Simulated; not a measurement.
# Calculated records

**SbIrO4, from a guessed structure to a relaxed one**

It takes space group I-4m2 (No. 119, tetragonal). Conventional cell: a = 4.005 Å, b = 4.005 Å, c = 9.775 Å, α = 90.00°, β = 90.00°, γ = 90.00°. Ir has 6 O at 2.00 to 2.03 Å nearest. Sb has 6 O at 2.05 to 2.10 Å nearest. Nearest to O lie 1 Ir at 2.00 Å and 2 Sb at 2.05 Å. Nearest to O lie 2 Ir at 2.03 Å and 1 Sb at 2.10 Å. Farther neighbours and most contacts between anions are not listed.

```
method               : DFT, PBEsol, plane-wave PAW, files of the set soft_1, scalar-relativistic, no spin, cell and ions relaxed at zero pressure; PAW set soft_1 (and 1 further level or step)
program              : unnamed code
settings of one run  : cutoff 420 eV, 10×10×10 k-mesh, Fermi-Dirac occupations, smearing width 0.05 eV, PAW set soft 1
cost                 : 2 runs, 86 s in all on 4 threads of Arm Neoverse V1, shared host (the runs of this entry)
notes                : This run has no spin polarisation, although Ir can carry a moment. Bands cross the Fermi level, so it is a metal or semimetal at this level. Spin-orbit coupling is left out, which can matter for elements this heavy. The runs have no spin, and magnetism wasn’t tested.
space group, relaxed : I-4m2
conventional cell    : a = 4.005, b = 4.005, c = 9.775 Å; α = 90.0°, β = 90.0°, γ = 90.0°
volume per atom      : 13.06 Å³ (guess 11.90)
```

SbIrO4 relaxes to I-4m2 with a = 4.005, b = 4.005 and c = 9.775 Å. The guessed volume was 9 % too small.

[Logs are printed without paths, hosts, clocks, repeated set-up lines and the standing remarks that a program may print on its own settings, such as how far it seeks lower states.]

[Hosts, paths, dates, database ids (printed as entryN), source tags and the programs' standing remarks are cut or masked in the printed files.]
